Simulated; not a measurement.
# NaI (001) on ZrC(001): work function and capacitance, part 2 of 5

Wanted: Δφ, ε and EOT of NaI (001) on ZrC(001).

Plane-wave DFT, PBE-D3(BJ), built-in PAW (the session's first sound run).

So far, work function, upper face (eV): step 2 (the bare metal) 3.80.

### 3. Film on the metal, relaxed, 18 atoms, units 1

System of this step: 1 unit of NaI (001) on ZrC(001). The cell holds 18 atoms: 8 Zr, 8 C, 1 Na and 1 I. Its edges and angles: a = 4.575 Å, b = 4.575 Å, c = 28.784 Å, α = 90.0°, β = 90.0°, γ = 90.0°. Regions: metal, 16 atoms (8 Zr and 8 C); film, 2 atoms (1 Na and 1 I). Vacuum lies along c.

The structure is relaxed first, because levels and dipoles at a surface follow the positions of the outer atoms.

The input, input.yaml:

```yaml
crystal:
  lattice:
    - [4.57498087, 0.0, 0.0]
    - [0.0, 4.57498087, 0.0]
    - [0.0, 0.0, 28.784205955]
  atoms:
    - { symbol: Zr, position: [0.0, 0.5, 0.3126714704] }
    - { symbol: Zr, position: [0.5, 0.0, 0.3126714704] }
    - { symbol: C, position: [0.0, 0.0, 0.3126714704] }
    - { symbol: C, position: [0.5, 0.5, 0.3126714704] }
    - { symbol: Zr, position: [0.0, 0.0, 0.3960934457] }
    - { symbol: Zr, position: [0.5, 0.5, 0.3960934457] }
    - { symbol: C, position: [0.0, 0.5, 0.3960934457] }
    - { symbol: C, position: [0.5, 0.0, 0.3960934457] }
    - { symbol: Zr, position: [0.0, 0.5, 0.479515421] }
    - { symbol: Zr, position: [0.5, 0.0, 0.479515421] }
    - { symbol: C, position: [0.0, 0.0, 0.479515421] }
    - { symbol: C, position: [0.5, 0.5, 0.479515421] }
    - { symbol: Zr, position: [0.0, 0.0, 0.5629373963] }
    - { symbol: Zr, position: [0.5, 0.5, 0.5629373963] }
    - { symbol: C, position: [0.0, 0.5, 0.5629373963] }
    - { symbol: C, position: [0.5, 0.0, 0.5629373963] }
    - { symbol: Na, position: [0.0, 0.0, 0.6873285296] }
    - { symbol: I, position: [0.5, 0.5, 0.6873285296] }
kpoints:
  mp_grid: { grid: [8, 8, 1] }
hamiltonian:
  xc: pbe
  dispersion: d3bj
scf:
  occupations: { method: fermi_dirac, width: 0.1 }
  convergence: { dr2_threshold: 1.0e-09 }
efield:
  axis: 3
  dipole_correction: true
  ramp_position: 0.97
  ramp_width: 0.06
relax:
  f_tol: 0.01
  max_steps: 90
  constraints: [{ sites: [0, 1, 2, 3, 4, 5, 6, 7] }]
output:
  write_potential: true
  write_density: true
  volumetric_format: npy
```

Run with:

```sh
dft run input.yaml --threads 4 --pin off --max-ram 12288MiB --backend cpu --events-out ev --progress --plain --runs-dir out
```

Numbers of over 12 decimals in the logs are rounded to 6 here.

Output:

```text
[...]
Crystal: 18 atoms, lattice volume = 602.466 Å³
Basis set: ecut = 420 eV, 11833 PW (Γ), exchange–correlation on 64×64×400 points (8 copies of the dense FFT grid, shifted against one another)
Bands: 95, of which v1, the nominal top of the filled ones, is band 77 counted from 1 (76 counted from 0)
Symmetry: 8 space group operations
[...]
k-points: 15 of 64
[...]
SCF iter   1: F=—  HF=-44494.380910 eV  |F-HF|=—  |Δ(HF+E_count)|=         —  Δρ=2.24e-3  dr2=5.23e-1  ethr=1.77e-3  p=0.076 e·Å  D=2.27e-2 V/Å  ΔV_dip=-0.65 eV  dr2_dipole=1.70e-1  V_vac-E_F(+/−)=2.92/3.58 eV  ⟨swp⟩=13.1  Hψ=7291  notcnv=0  defer=8
[...]
SCF iter  10: F=-44494.362052 eV  HF=-44494.362052 eV  |F-HF|=6.48e-10  |Δ(HF+E_count)|=   1.22e-8  Δρ=2.28e-7  dr2=3.36e-10  ethr=1.00e-12  p=0.053 e·Å  D=1.58e-2 V/Å  ΔV_dip=-0.46 eV  dr2_dipole=4.09e-11  V_vac-E_F(+/−)=2.97/3.42 eV  ⟨swp⟩=8.4  Hψ=8226  notcnv=0
SCF 1 converged in 10 iterations: F = -44494.362052 eV  dr2 = 3.36e-10
[...]
relax step   1: F+E_penalty+E_count = -44494.36205218 eV  Δ(F+E_penalty+E_count) = +0.000e0 eV  max|allowed force component| = 1.783e0 eV/Å  Δτ_max = 0.0000 Å  (10 SCF iters, accepted)
[...]
SCF iter  10: F=-44494.514188 eV  HF=-44494.514188 eV  |F-HF|=1.31e-10  |Δ(HF+E_count)|=   7.81e-9  Δρ=1.64e-7  dr2=1.84e-10  ethr=1.00e-12  p=0.010 e·Å  D=2.87e-3 V/Å  ΔV_dip=-0.08 eV  dr2_dipole=2.71e-11  V_vac-E_F(+/−)=3.37/3.45 eV  ⟨swp⟩=8.3  Hψ=8185  notcnv=0
SCF 2 converged in 10 iterations: F = -44494.514188 eV  dr2 = 1.84e-10
relax step   2: F+E_penalty+E_count = -44494.51418840 eV  Δ(F+E_penalty+E_count) = -1.521e-1 eV  max|allowed force component| = 6.261e-1 eV/Å  Δτ_max = 0.1907 Å  (10 SCF iters, accepted)
[...]
SCF iter  10: F=-44494.582717 eV  HF=-44494.582717 eV  |F-HF|=1.03e-9  |Δ(HF+E_count)|=   3.27e-9  Δρ=1.60e-7  dr2=1.12e-10  ethr=1.00e-12  p=0.025 e·Å  D=7.42e-3 V/Å  ΔV_dip=-0.21 eV  dr2_dipole=4.47e-12  V_vac-E_F(+/−)=3.24/3.45 eV  ⟨swp⟩=8.5  Hψ=8306  notcnv=0
SCF 3 converged in 10 iterations: F = -44494.582717 eV  dr2 = 1.12e-10
relax step   3: F+E_penalty+E_count = -44494.58271700 eV  Δ(F+E_penalty+E_count) = -6.853e-2 eV  max|allowed force component| = 9.789e-2 eV/Å  Δτ_max = 0.1394 Å  (10 SCF iters, accepted)
[...]
relax step   4: F+E_penalty+E_count = -44494.59431749 eV  Δ(F+E_penalty+E_count) = -1.160e-2 eV  max|allowed force component| = 1.091e-1 eV/Å  Δτ_max = 0.1029 Å  (8 SCF iters, accepted)
[...]
relax step   5: F+E_penalty+E_count = -44494.59887184 eV  Δ(F+E_penalty+E_count) = -4.554e-3 eV  max|allowed force component| = 5.136e-2 eV/Å  Δτ_max = 0.1057 Å  (8 SCF iters, accepted)
[...]
relax step   6: F+E_penalty+E_count = -44494.59930422 eV  Δ(F+E_penalty+E_count) = -4.324e-4 eV  max|allowed force component| = 2.377e-2 eV/Å  Δτ_max = 0.0208 Å  (7 SCF iters, accepted)
[...]
relax step   7: F+E_penalty+E_count = -44494.59900054 eV  Δ(F+E_penalty+E_count) = +3.037e-4 eV  max|allowed force component| = 6.081e-2 eV/Å  Δτ_max = 0.0149 Å  (8 SCF iters, rejected (line search))
SCF iter   1: F=—  HF=-44494.599541 eV  |F-HF|=—  |Δ(HF+E_count)|=         —  Δρ=2.03e-4  dr2=8.33e-4  ethr=7.20e-6  p=0.017 e·Å  D=5.08e-3 V/Å  ΔV_dip=-0.15 eV  dr2_dipole=2.78e-4  V_vac-E_F(+/−)=3.31/3.46 eV  ⟨swp⟩=2.1  Hψ=2396  notcnv=0  defer=53
[...]
SCF iter   7: F=-44494.599370 eV  HF=-44494.599370 eV  |F-HF|=1.72e-9  |Δ(HF+E_count)|=   2.45e-8  Δρ=3.27e-7  dr2=5.49e-10  ethr=1.00e-12  p=0.014 e·Å  D=4.14e-3 V/Å  ΔV_dip=-0.12 eV  dr2_dipole=3.76e-11  V_vac-E_F(+/−)=3.34/3.46 eV  ⟨swp⟩=9.1  Hψ=8810  notcnv=0
SCF 8 converged in 7 iterations: F = -44494.599370 eV  dr2 = 5.49e-10
relax step   8: F+E_penalty+E_count = -44494.59936991 eV  Δ(F+E_penalty+E_count) = -6.569e-5 eV  max|allowed force component| = 1.540e-3 eV/Å  Δτ_max = 0.0039 Å  (7 SCF iters, accepted)
NSCF: frozen V_eff on 15 k-points
the band table was solved once a step of the walk had ended and its energy, with any forces and stress, was formed, with the checks that follow a solve (7582 applications of the Hamiltonian). They found nothing against the state; the energy, forces and stress were not computed again (output.eigenvalues in the input reference)
[...]
SCF converged after 7 iterations
Free energy (F): -44494.599370 eV
[...]
Internal energy: -44494.491958 eV  (E = F + TS)
E sigma→0 (E₀):  -44494.545664 eV
Entropy (-TS):   -0.107412 eV (-5.967 meV/atom)
Fermi energy:    3.906740 eV
Dipole field:    D = 0.004142 V/Å  (p = 0.013791 e·Å, saw-weighted, corrected)
Work function:   Φ+ = 3.3392 eV   Φ− = 3.4584 eV
[...]
--- Forces (eV/Å), atoms counted from 1 ---
  atom   1  Zr     0.00000000     0.00000000     1.26883819
  atom   2  Zr     0.00000000    -0.00000000     1.26883819
  atom   3  C     -0.00000000    -0.00000000    -0.34385547
  atom   4  C     -0.00000000    -0.00000000    -0.43994382
  atom   5  Zr    -0.00000000    -0.00000000    -0.42711316
  atom   6  Zr    -0.00000000    -0.00000000    -0.06201978
  atom   7  C     -0.00000000     0.00000000    -0.63197517
  atom   8  C     -0.00000000     0.00000000    -0.63197517
  atom   9  Zr     0.00000000     0.00000000    -0.00072448
  atom  10  Zr    -0.00000000     0.00000000    -0.00072448
  atom  11  C      0.00000000     0.00000000     0.00148845
  atom  12  C     -0.00000000     0.00000000    -0.00103634
  atom  13  Zr    -0.00000000     0.00000000    -0.00154041
  atom  14  Zr    -0.00000000     0.00000000    -0.00074214
  atom  15  C      0.00000000    -0.00000000     0.00129230
  atom  16  C      0.00000000    -0.00000000     0.00129230
  atom  17  Na     0.00000000    -0.00000000     0.00042893
  atom  18  I     -0.00000000     0.00000000    -0.00053466
  max |Σ_I F_I| component: 6.71e-6 eV/Å
--- Band table (eV; the first three rows and the last of 15) ---
  k-point 0: bands = [... 73 lower, 3.7599, 3.9062, 3.9062, 3.9150, 3.9150, 4.4351, 4.4351, 4.5015, ... 14 higher]
  k-point 1: bands = [... 73 lower, 3.6129, 3.7277, 3.8738, 3.8927, 4.0656, 4.3211, 4.3820, 4.5993, ... 14 higher]
  k-point 2: bands = [... 73 lower, 2.9245, 3.1898, 3.2563, 3.5152, 3.7778, 4.9779, 5.1195, 5.2556, ... 14 higher]
  k-point 14: bands = [... 73 lower, 1.4533, 1.4649, 1.6600, 1.6600, 5.0409, 6.5223, 6.5223, 7.0943, ... 14 higher]
--- Relaxed structure (8 steps of the walk, 7 accepted, 0 SCFs on fresh bases) ---
  F+E_penalty+E_count = -44494.59936991 eV   max|allowed force component| = 1.540e-3 eV/Å
  atoms:
    - { symbol: Zr, position: [0.0, 0.5, 0.312671] }
    - { symbol: Zr, position: [0.5, 0.0, 0.312671] }
    - { symbol: C, position: [0.0, 0.0, 0.312671] }
    - { symbol: C, position: [0.5, 0.5, 0.312671] }
    - { symbol: Zr, position: [0.0, 0.0, 0.396093] }
    - { symbol: Zr, position: [0.5, 0.5, 0.396093] }
    - { symbol: C, position: [0.0, 0.5, 0.396093] }
    - { symbol: C, position: [0.5, 0.0, 0.396093] }
    - { symbol: Zr, position: [-3.008719081074328e-18, 0.5, 0.477054] }
    - { symbol: Zr, position: [0.5, 0.0, 0.477054] }
    - { symbol: C, position: [-1.796550414427741e-18, 0.0, 0.478046] }
    - { symbol: C, position: [0.5, 0.5, 0.477955] }
    - { symbol: Zr, position: [-9.60337668035633e-18, 0.0, 0.555081] }
    - { symbol: Zr, position: [0.5, 0.5, 0.559819] }
    - { symbol: C, position: [-3.526921032543244e-18, 0.5, 0.560052] }
    - { symbol: C, position: [0.5, 0.0, 0.560052] }
    - { symbol: Na, position: [-1.6942859625016402e-17, 0.0, 0.673468] }
    - { symbol: I, position: [0.5, 0.5, 0.676630] }
```

The job ended after 3.9 min (4 threads of Arm Neoverse V1, shared host; peak memory 1.8 GiB; 16 min of CPU time).

Step by step:

```
step  energy less that of the first step (eV)  largest force component (eV/Å)
   1                                   0.0000                          1.7828
   2                                  -0.1521                          0.6261
   3                                  -0.2207                          0.0979
   4                                  -0.2323                          0.1091
   5                                  -0.2368                          0.0514
   6                                  -0.2373                          0.0238
   7                                  -0.2369                          0.0608
   8                                  -0.2373                          0.0015
```

Relaxation step 7 was tried and not accepted.

Forces are held to the 8 operations that the run works with; a distortion that breaks them can't arise in this run.

The atoms that moved most (Å):

```
atom     dx     dy      dz  length
Na17  0.000  0.000  -0.399   0.399
 I18  0.000  0.000  -0.308   0.308
Zr13  0.000  0.000  -0.226   0.226
Zr14  0.000  0.000  -0.090   0.090
 C16  0.000  0.000  -0.083   0.083
 C15  0.000  0.000  -0.083   0.083
Zr10  0.000  0.000  -0.071   0.071
 Zr9  0.000  0.000  -0.071   0.071
```

Numbers from this step:

```
energy at zero smearing        : -44494.5457 eV
work function, upper face      : 3.339 eV
work function, lower face      : 3.458 eV
dipole along the normal        : 0.01379 e·Å
step between the vacuum levels : -0.1192 eV
```

Running mean over 2.401 and then 3.235 Å of the planar mean; the ramp of the sawtooth is left out. The electron's electrostatic potential energy less the Fermi level by z:

```
z (Å)  electron's electrostatic potential energy less the Fermi level (eV)
    4                                                                 3.45
    5                                                                 3.40
    6                                                                 2.78
    7                                                               -0.147
    8                                                                -4.13
    9                                                                -7.85
   10                                                                -9.61
   11                                                                -9.89
   12                                                                -10.0
   13                                                                -10.1
   14                                                                -10.2
   15                                                                -9.86
   16                                                                -8.27
   17                                                                -5.22
   18                                                                -2.92
   19                                                                -1.37
   20                                                               -0.659
   21                                                                0.872
   22                                                                 2.51
   23                                                                 3.24
   24                                                                 3.33
   25                                                                 3.34
```

The relaxation took 8 steps and lowered the energy by 0.24 eV; the largest force on the free atoms ends at 0.0015 eV/Å.

The work function is now 3.34 eV, -0.46 eV from the bare metal.

### 4. Atoms held, 18 atoms, units 1, field 0.1 V/Å

A sawtooth potential applies the field, turning back in the middle of the vacuum. With the dipole correction the typed value is the field outside the slab. The induced dipole is small, so the SCF threshold is tight.

The input, input.yaml:

```yaml
crystal:
  lattice:
    - [4.57498087, 0.0, 0.0]
    - [0.0, 4.57498087, 0.0]
    - [0.0, 0.0, 28.784205955]
  atoms:
    - { symbol: Zr, position: [0.0, 0.5, 0.3126714704] }
    - { symbol: Zr, position: [0.5, 0.0, 0.3126714704] }
    - { symbol: C, position: [0.0, 0.0, 0.3126714704] }
    - { symbol: C, position: [0.5, 0.5, 0.3126714704] }
    - { symbol: Zr, position: [0.0, 0.0, 0.3960934457] }
    - { symbol: Zr, position: [0.5, 0.5, 0.3960934457] }
    - { symbol: C, position: [0.0, 0.5, 0.3960934457] }
    - { symbol: C, position: [0.5, 0.0, 0.3960934457] }
    - { symbol: Zr, position: [0.0, 0.5, 0.4770540992] }
    - { symbol: Zr, position: [0.5, 0.0, 0.4770540992] }
    - { symbol: C, position: [0.0, 0.0, 0.4780457296] }
    - { symbol: C, position: [0.5, 0.5, 0.4779553739] }
    - { symbol: Zr, position: [0.0, 0.0, 0.5550812292] }
    - { symbol: Zr, position: [0.5, 0.5, 0.5598189898] }
    - { symbol: C, position: [0.0, 0.5, 0.5600521527] }
    - { symbol: C, position: [0.5, 0.0, 0.5600521527] }
    - { symbol: Na, position: [0.0, 0.0, 0.673468203] }
    - { symbol: I, position: [0.5, 0.5, 0.6766302473] }
kpoints:
  mp_grid: { grid: [8, 8, 1] }
hamiltonian:
  xc: pbe
  dispersion: d3bj
scf:
  occupations: { method: fermi_dirac, width: 0.1 }
  convergence: { dr2_threshold: 1.0e-10 }
efield:
  axis: 3
  dipole_correction: true
  ramp_position: 0.97
  ramp_width: 0.06
  amplitude: 0.1
output:
  write_potential: true
  write_density: true
  volumetric_format: npy
```

Output:

```text
[...]
Crystal: 18 atoms, lattice volume = 602.466 Å³
Basis set: ecut = 420 eV, 11833 PW (Γ)
Bands: 95, of which v1, the nominal top of the filled ones, is band 77 counted from 1 (76 counted from 0)
Symmetry: 8 space group operations
[...]
k-points: 15 of 64
[...]
SCF iter   1: F=—  HF=-44519.751844 eV  |F-HF|=—  |Δ(HF+E_count)|=         —  Δρ=9.60e-2  dr2=3.50e2  ethr=3.10e-3  p=0.158 e·Å  D=4.74e-2 V/Å  ΔV_dip=-1.36 eV  dr2_dipole=9.02e1  V_vac-E_F(+/−)=9.11/7.82 eV  ⟨swp⟩=7.3  Hψ=6415  notcnv=0  defer=12
[...]
SCF iter  18: F=-44494.608287 eV  HF=-44494.608287 eV  |F-HF|=3.71e-10  |Δ(HF+E_count)|=  3.93e-10  Δρ=5.32e-8  dr2=1.53e-11  ethr=1.00e-12  p=0.161 e·Å  D=4.84e-2 V/Å  ΔV_dip=-1.39 eV  dr2_dipole=5.13e-13  V_vac-E_F(+/−)=4.07/2.81 eV  ⟨swp⟩=28.5  Hψ=7631  notcnv=0
SCF 1 converged in 18 iterations: F = -44494.608287 eV  dr2 = 1.53e-11
[...]
SCF converged after 18 iterations
Free energy (F): -44494.608287 eV
[...]
Internal energy: -44494.501201 eV  (E = F + TS)
E sigma→0 (E₀):  -44494.554744 eV
Entropy (-TS):   -0.107086 eV (-5.949 meV/atom)
Fermi energy:    3.860571 eV
Dipole field:    D = 0.048418 V/Å  (p = 0.161206 e·Å, saw-weighted, corrected)
Work function:   not extracted (applied field tilts the vacuum); planar V_es + V_field profile in the machine report
[...]
--- Band table (eV; the first three rows and the last of 15) ---
  k-point 0: bands = [... 73 lower, 3.7203, 3.8601, 3.8601, 3.8702, 3.8702, 4.3886, 4.3886, 4.4565, ... 14 higher]
  k-point 1: bands = [... 73 lower, 3.5681, 3.6771, 3.8254, 3.8483, 4.0219, 4.2754, 4.3361, 4.5536, ... 14 higher]
  k-point 2: bands = [... 73 lower, 2.8826, 3.1468, 3.2135, 3.4687, 3.7308, 4.9321, 5.0747, 5.2099, ... 14 higher]
  k-point 14: bands = [... 73 lower, 1.4016, 1.4225, 1.6268, 1.6268, 5.0408, 6.4420, 6.4420, 7.1154, ... 14 higher]
```

Run time: 88 s. Hardware: 4 threads; peak memory 2 GiB; 5.8 min of CPU time.

This step gave:

```
energy at zero smearing : -44494.5547 eV
dipole along the normal : 0.1612 e·Å
```

The dipole is 0.161 e·Å.

### 5. Single point, 18 atoms, units 1, field -0.1 V/Å

Edit input.yaml of step 4 so:

```diff
@@ -37,3 +37,3 @@
   ramp_width: 0.06
-  amplitude: 0.1
+  amplitude: -0.1
 output:
```

Output:

```text
[...]
Crystal: 18 atoms, lattice volume = 602.466 Å³
Basis set: ecut = 420 eV, 11833 PW (Γ)
Bands: 95, of which v1, the nominal top of the filled ones, is band 77 counted from 1 (76 counted from 0)
Symmetry: 8 space group operations
[...]
k-points: 15 of 64
[...]
SCF iter   1: F=—  HF=-44519.727370 eV  |F-HF|=—  |Δ(HF+E_count)|=         —  Δρ=9.59e-2  dr2=3.46e2  ethr=3.10e-3  p=-0.158 e·Å  D=-4.75e-2 V/Å  ΔV_dip=1.37 eV  dr2_dipole=8.97e1  V_vac-E_F(+/−)=7.76/9.05 eV  ⟨swp⟩=7.0  Hψ=6383  notcnv=0  defer=12
[...]
SCF iter  18: F=-44494.605530 eV  HF=-44494.605530 eV  |F-HF|=5.82e-11  |Δ(HF+E_count)|=  8.73e-11  Δρ=4.33e-8  dr2=1.13e-11  ethr=1.00e-12  p=-0.134 e·Å  D=-4.01e-2 V/Å  ΔV_dip=1.16 eV  dr2_dipole=5.06e-13  V_vac-E_F(+/−)=2.56/4.05 eV  ⟨swp⟩=28.5  Hψ=7505  notcnv=0
SCF 1 converged in 18 iterations: F = -44494.605530 eV  dr2 = 1.13e-11
[...]
SCF converged after 18 iterations
Free energy (F): -44494.605530 eV
[...]
Internal energy: -44494.497781 eV  (E = F + TS)
E sigma→0 (E₀):  -44494.551656 eV
Entropy (-TS):   -0.107749 eV (-5.986 meV/atom)
Fermi energy:    3.951320 eV
Dipole field:    D = -0.040132 V/Å  (p = -0.133616 e·Å, saw-weighted, corrected)
Work function:   not extracted (applied field tilts the vacuum); planar V_es + V_field profile in the machine report
[...]
--- Band table (eV; the first three rows and the last of 15) ---
  k-point 0: bands = [... 73 lower, 3.8040, 3.9503, 3.9503, 3.9585, 3.9585, 4.4800, 4.4800, 4.5449, ... 14 higher]
  k-point 1: bands = [... 73 lower, 3.6561, 3.7767, 3.9205, 3.9355, 4.1079, 4.3651, 4.4262, 4.6434, ... 14 higher]
  k-point 2: bands = [... 73 lower, 2.9651, 3.2313, 3.2974, 3.5600, 3.8234, 5.0220, 5.1623, 5.2996, ... 14 higher]
  k-point 14: bands = [... 73 lower, 1.5038, 1.5056, 1.6919, 1.6919, 5.0388, 6.6005, 6.6005, 7.0704, ... 14 higher]
```

Run time: 83 s. Hardware: 4 threads; peak memory 2 GiB; 5.5 min of CPU time.

This step gave:

| Property | Result |
| --- | --- |
| energy at zero smearing | -44494.5517 eV |
| dipole along the normal | -0.1336 e·Å |

The dipole is -0.134 e·Å.

(Continued in part 3 of 5.)

[Logs are printed without paths, hosts, clocks, repeated set-up lines and the standing remarks that a program may print on its own settings, such as how far it seeks lower states.]

[Hosts, paths, dates, database ids (printed as entryN), source tags and the programs' standing remarks are cut or masked in the printed files.]

[Maps of the electrostatic potential energy from the program leave out the sawtooth potential of an applied field or a dipole correction, so their vacuum need not be flat; planar profiles and work functions include it.]
